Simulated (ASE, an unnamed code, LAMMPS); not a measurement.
# 1/2<110> screw dislocation dipole in Si (shuffle set) (120 atoms): cost and accuracy of settings, part 3 of 3

One fixed geometry of 1/2<110> screw dislocation dipole in Si (shuffle set) (120 atoms) is solved on a ladder of settings. A setting counts as converged where the r.m.s. difference of forces stays under 1 % of the r.m.s. force.

unnamed code; Kohn-Sham DFT, PBE, PAW (set soft_2), plane waves.

The cell: 120 Si. The cell is under 6 Å thick along one periodic direction. The host structure and its lattice constant were typed by rule, without a check against the phase diagram.

So far. Step 7 (Γ point alone): Forces differ from the reference by 170 meV/Å r.m.s., 180 % of their size, far over a tolerance of 1 %; the energy by +1377 meV/atom and the pressure by +8.2 GPa. The setting is coarser than the default on purpose. Step 8 (Cutoff 200 eV): Forces differ from the reference by 24 meV/Å r.m.s., 25 % of their size, far over a tolerance of 1 %; the energy by +145 meV/atom and the pressure by +1.8 GPa. The setting is coarser than the default on purpose.

## 10. What the reference run shows (continued)

Valence density in the ab plane at fractional z = 0.161, with atoms of Si within 0.2 Å of it. It is the smooth field of the valence electrons, not physical close to the nuclei.

Ten even steps from '0' (0.03 e/Å³) to '9' (0.54 e/Å³), each cell a mean:
```
00024643698854663100013653589864464200012553
00013555653222221000002465554322221000001455
00002477531000000000001357641000000000001369
33334556752100123443223456763100012343334564
65676667974211135897544457986321124798666665
65542223333110012454321112344210012455543222
66421000122210000112210001234321000123321000
56642111345542100113444333455663100123454211
68975323457874211124786666666875211124798643
23554321122332100012576653222221100002467653
01344321000000000002479852000000000001368852
11346643110012343345654553100001233344665664
11235776421124786677765664200013665577766785
00012455321012455543222221100002455553222232
00001244421001234321000011110000245531000012
43334556753111235653211234553211245664211234
54676667874211236997543346897432236898543345
66653222221100012466532112343211012355432111
89631000000000001356531000011110001235531000
44542000012333345654653100012343333555664200
44552100014643588865663100013675577766775210
22210000013566664222221000002466664322221100
00000000012589741000000000001479852000000000
00012333346643552100001233345753453100001233
```
Columns run along a (16.0 Å, from fractional 0.26 to 0.74 of the cell), rows up along b (18.9 Å). Atoms in or near the plane, at fractional coordinates: Si at (0.60, 0.00), Si at (0.40, 0.00), Si at (0.40, 0.13), Si at (0.73, 0.96), Si at (0.27, 0.17).

Electrostatic potential energy in the ab plane at fractional z = 0.161, with atoms of Si within 0.2 Å of it. With pseudopotentials it is smooth inside the atoms' cores, unlike the true potential.

Ten even steps from '0' (-38 eV) to '9' (10 eV), each cell a mean:
```
99998400268621379999998510058731158999999720
99998521379999999999999732268998999999999731
99999888899999999999999988899999999999999987
88898632589999999999999854579999999998899730
11478754689999998866789876788999999864478852
33589999999999999887789999998999999875679999
88999999999999999999999999998999999999999999
44689999876789999999988899853478999998899999
55788999866789999998731368864578999999865578
99988999999999999999742378999999999999865578
99999999999999999999877789999999999999987789
99888899999999988898610058999999988889720048
99998877889998731378732368999999720148853468
99999887899999854589999999999999842368999999
99999988999999999999999999999999998899999999
88898743589999988899999988889999987789999987
00378755689999998876789988888899988887789987
22479999999999999876789999998899999987789999
77899999999999999988899999999999999998899999
00269999999987898620268999999988899852268999
11379999998400168632379999999730158853368999
99999999998521369999999999999742268999999999
99999999999877789999999999999987789999999999
99999988898400168999999987888610038999999988
```
Columns run along a (16.0 Å, from fractional 0.26 to 0.74 of the cell; values clipped at the 3rd and 97th percentile), rows up along b (18.9 Å). Atoms in or near the plane, at fractional coordinates: Si at (0.60, 0.00), Si at (0.40, 0.00), Si at (0.40, 0.13), Si at (0.73, 0.96), Si at (0.27, 0.17).

Löwdin charges run from -0.00 to +0.06 e, about a mean that is the spilled charge alone. Within 0.4 eV of the Fermi level the largest share is Si p (88 % of the projected weight).

## 11. Structure statistics

Bonds and neighbours are counted at the geometry of the runs.

Density 2.33 g/cm³, 20.02 Å³ an atom.

Pair distribution function in bins of 0.2 Å:

```
r (Å)  total
 2.30   5.35
 2.50   0.27
 2.70   0.00
 2.90   0.07
 3.10   0.05
 3.30   0.00
 3.50   0.17
 3.70   1.45
 3.90   4.40
 4.10   0.51
 4.30   0.97
 4.50   2.46
 4.70   0.98
 4.90   0.18
 5.10   0.22
 5.30   0.40
 5.50   0.78
 5.70   0.56
 5.90   1.86
 6.10   0.53
 6.30   0.45
 6.50   1.14
 6.70   2.31
 6.90   1.06
 7.10   1.29
 7.30   0.63
 7.50   0.57
 7.70   1.24
```

Bonds by pair of elements; cutoffs follow the first minimum of g(r), held within bounds set by covalent radii, and pairs that aren't listed don't count as bonded:

```csv
pair A-B,cutoff (Å),bonds,mean length (Å),spread (Å),shortest (Å),B about A,A about B
Si-Si,2.68,238,2.36,0.025,2.30,3.97,3.97
```

How many atoms have how many bonded neighbours:

| element | mean | 3 | 4 |
| --- | --- | --- | --- |
| Si | 3.97 | 4 | 116 |

Rings of the network by King's shortest-path rule, up to 12 atoms, one path for each pair of neighbours; H, halogens, alkali and alkaline-earth atoms are left out, and the last column divides by all other atoms, bonded or not:

| ring size (atoms) | rings | per network atom |
| --- | --- | --- |
| 6 | 228 | 1.9 |
| 8 | 4 | 0.033 |

By these cutoffs 97 % of Si atoms have 4 bonded neighbours. Rings of 6 atoms are the most common (98 % of those counted); sizes run from 6 to 8.

A closer look about Si27, which bears the longest force: 13 atoms, nearest first, numbered in the order of the input, with positions taken from that point.

```
atom      x      y      z  distance (Å)  bonds  Löwdin charge (e)      Fx      Fy  Fz (eV/Å)
Si27   0.00   0.00   0.00          0.00      3               0.00   0.589   0.046     -0.054
Si26  -2.16  -0.93   0.33          2.38      4               0.06   0.139  -0.025     -0.010
Si16   1.21  -1.06   1.75          2.38      4               0.06  -0.423  -0.107     -0.047
Si16   1.21  -0.67  -2.07          2.49      4               0.06  -0.423  -0.107     -0.047
Si28   0.12   1.84   2.12          2.81      3               0.00  -0.590  -0.045      0.028
Si28   0.12   2.23  -1.70          2.81      3               0.00  -0.590  -0.045      0.028
Si41  -1.09   2.92   0.23          3.12      4               0.06   0.422   0.109     -0.040
Si39  -3.30   0.04  -1.41          3.59      4               0.03   0.109   0.034      0.113
Si17   3.39  -0.25   1.30          3.64      4               0.03  -0.072   0.017     -0.032
Si27   0.00   0.39  -3.82          3.84      3               0.00   0.589   0.046     -0.054
Si27   0.00  -0.39   3.82          3.84      3               0.00   0.589   0.046     -0.054
Si25  -2.15  -3.25  -0.13          3.90      4               0.04   0.087  -0.029      0.128
Si15   1.17  -3.42   1.54          3.93      4               0.02   0.273  -0.030      0.007
```

The column of bonds counts only the pairs Si-Si within 2.68 Å; other neighbours, such as metal atoms beside each other in a compound, aren't counted, and periodic images can show an atom twice.

## 12. Results

```json
{
 "free energy per atom": "-635.7234 eV/atom",
 "density": "2.329 g/cm³",
 "pressure": "1.188 GPa",
 "r.m.s. force component": "0.09463 eV/Å",
 "wall time of the 6 DFT runs": "25 min"
}
```

What this shows: No finished run tests a higher cutoff or a denser k-mesh on its own, so convergence there is open, and in a cell without a clear gap sampling can be the largest error. Of the numerical variants, cutoff 350 eV (0.50 %) stays within 1 % of the reference; cutoff 200 eV (25 %) and Γ point alone (180 %) lie over 1 %. Among the changes of functional, dispersion, potentials or spin set against this reference, functional r2SCAN (500 eV) moves the forces most, by 33 meV/Å r.m.s. (35 %).

6 levels are partly filled, by over 2 % (on the run's k-points): no clear gap opens at this level. Levels of broken or missing bonds inside a gap of the host would look the same. By these cutoffs 97 % of Si atoms have 4 bonded neighbours.

Wall times in the study that this comes from, which may hold more runs than are used here (Si, 120 atoms), on shared hosts:

| program | run | level | k-mesh | cutoff | hardware | wall time |
| --- | --- | --- | --- | --- | --- | --- |
| ASE | building the cell | – | – | – | 1 thread of Intel Xeon at 2.80GHz (Skylake/Cascade Lake) | 0.68 s |
| unnamed code | SCF and DOS | PBE | 1×1×4 | 420 eV | 4 threads of Arm Neoverse V1 | 3.3 min |
| unnamed code | SCF and DOS | PBE | 1×1×4 | 489.8 eV | 4 threads of Arm Neoverse V1 | 5.5 min |
| unnamed code | SCF and DOS | r2SCAN | 1×1×4 | 500 eV | 4 threads of Arm Neoverse V1 | 12 min |
| unnamed code | SCF and DOS | PBE | 1×1×4 | 350 eV | 4 threads of Arm Neoverse V1 | 2.4 min |
| unnamed code | SCF and DOS (altered settings) | PBE | 1×1×1 | 420 eV | 4 threads of Arm Neoverse V1 | 43 s |
| unnamed code | SCF and DOS (altered settings) | PBE | 1×1×4 | 200 eV | 4 threads of Arm Neoverse V1 | 68 s |

[Logs are printed without paths, hosts, clocks, repeated set-up lines and the standing remarks that a program may print on its own settings, such as how far it seeks lower states.]

[Hosts, paths, dates, database ids (printed as entryN), source tags and the programs' standing remarks are cut or masked in the printed files.]
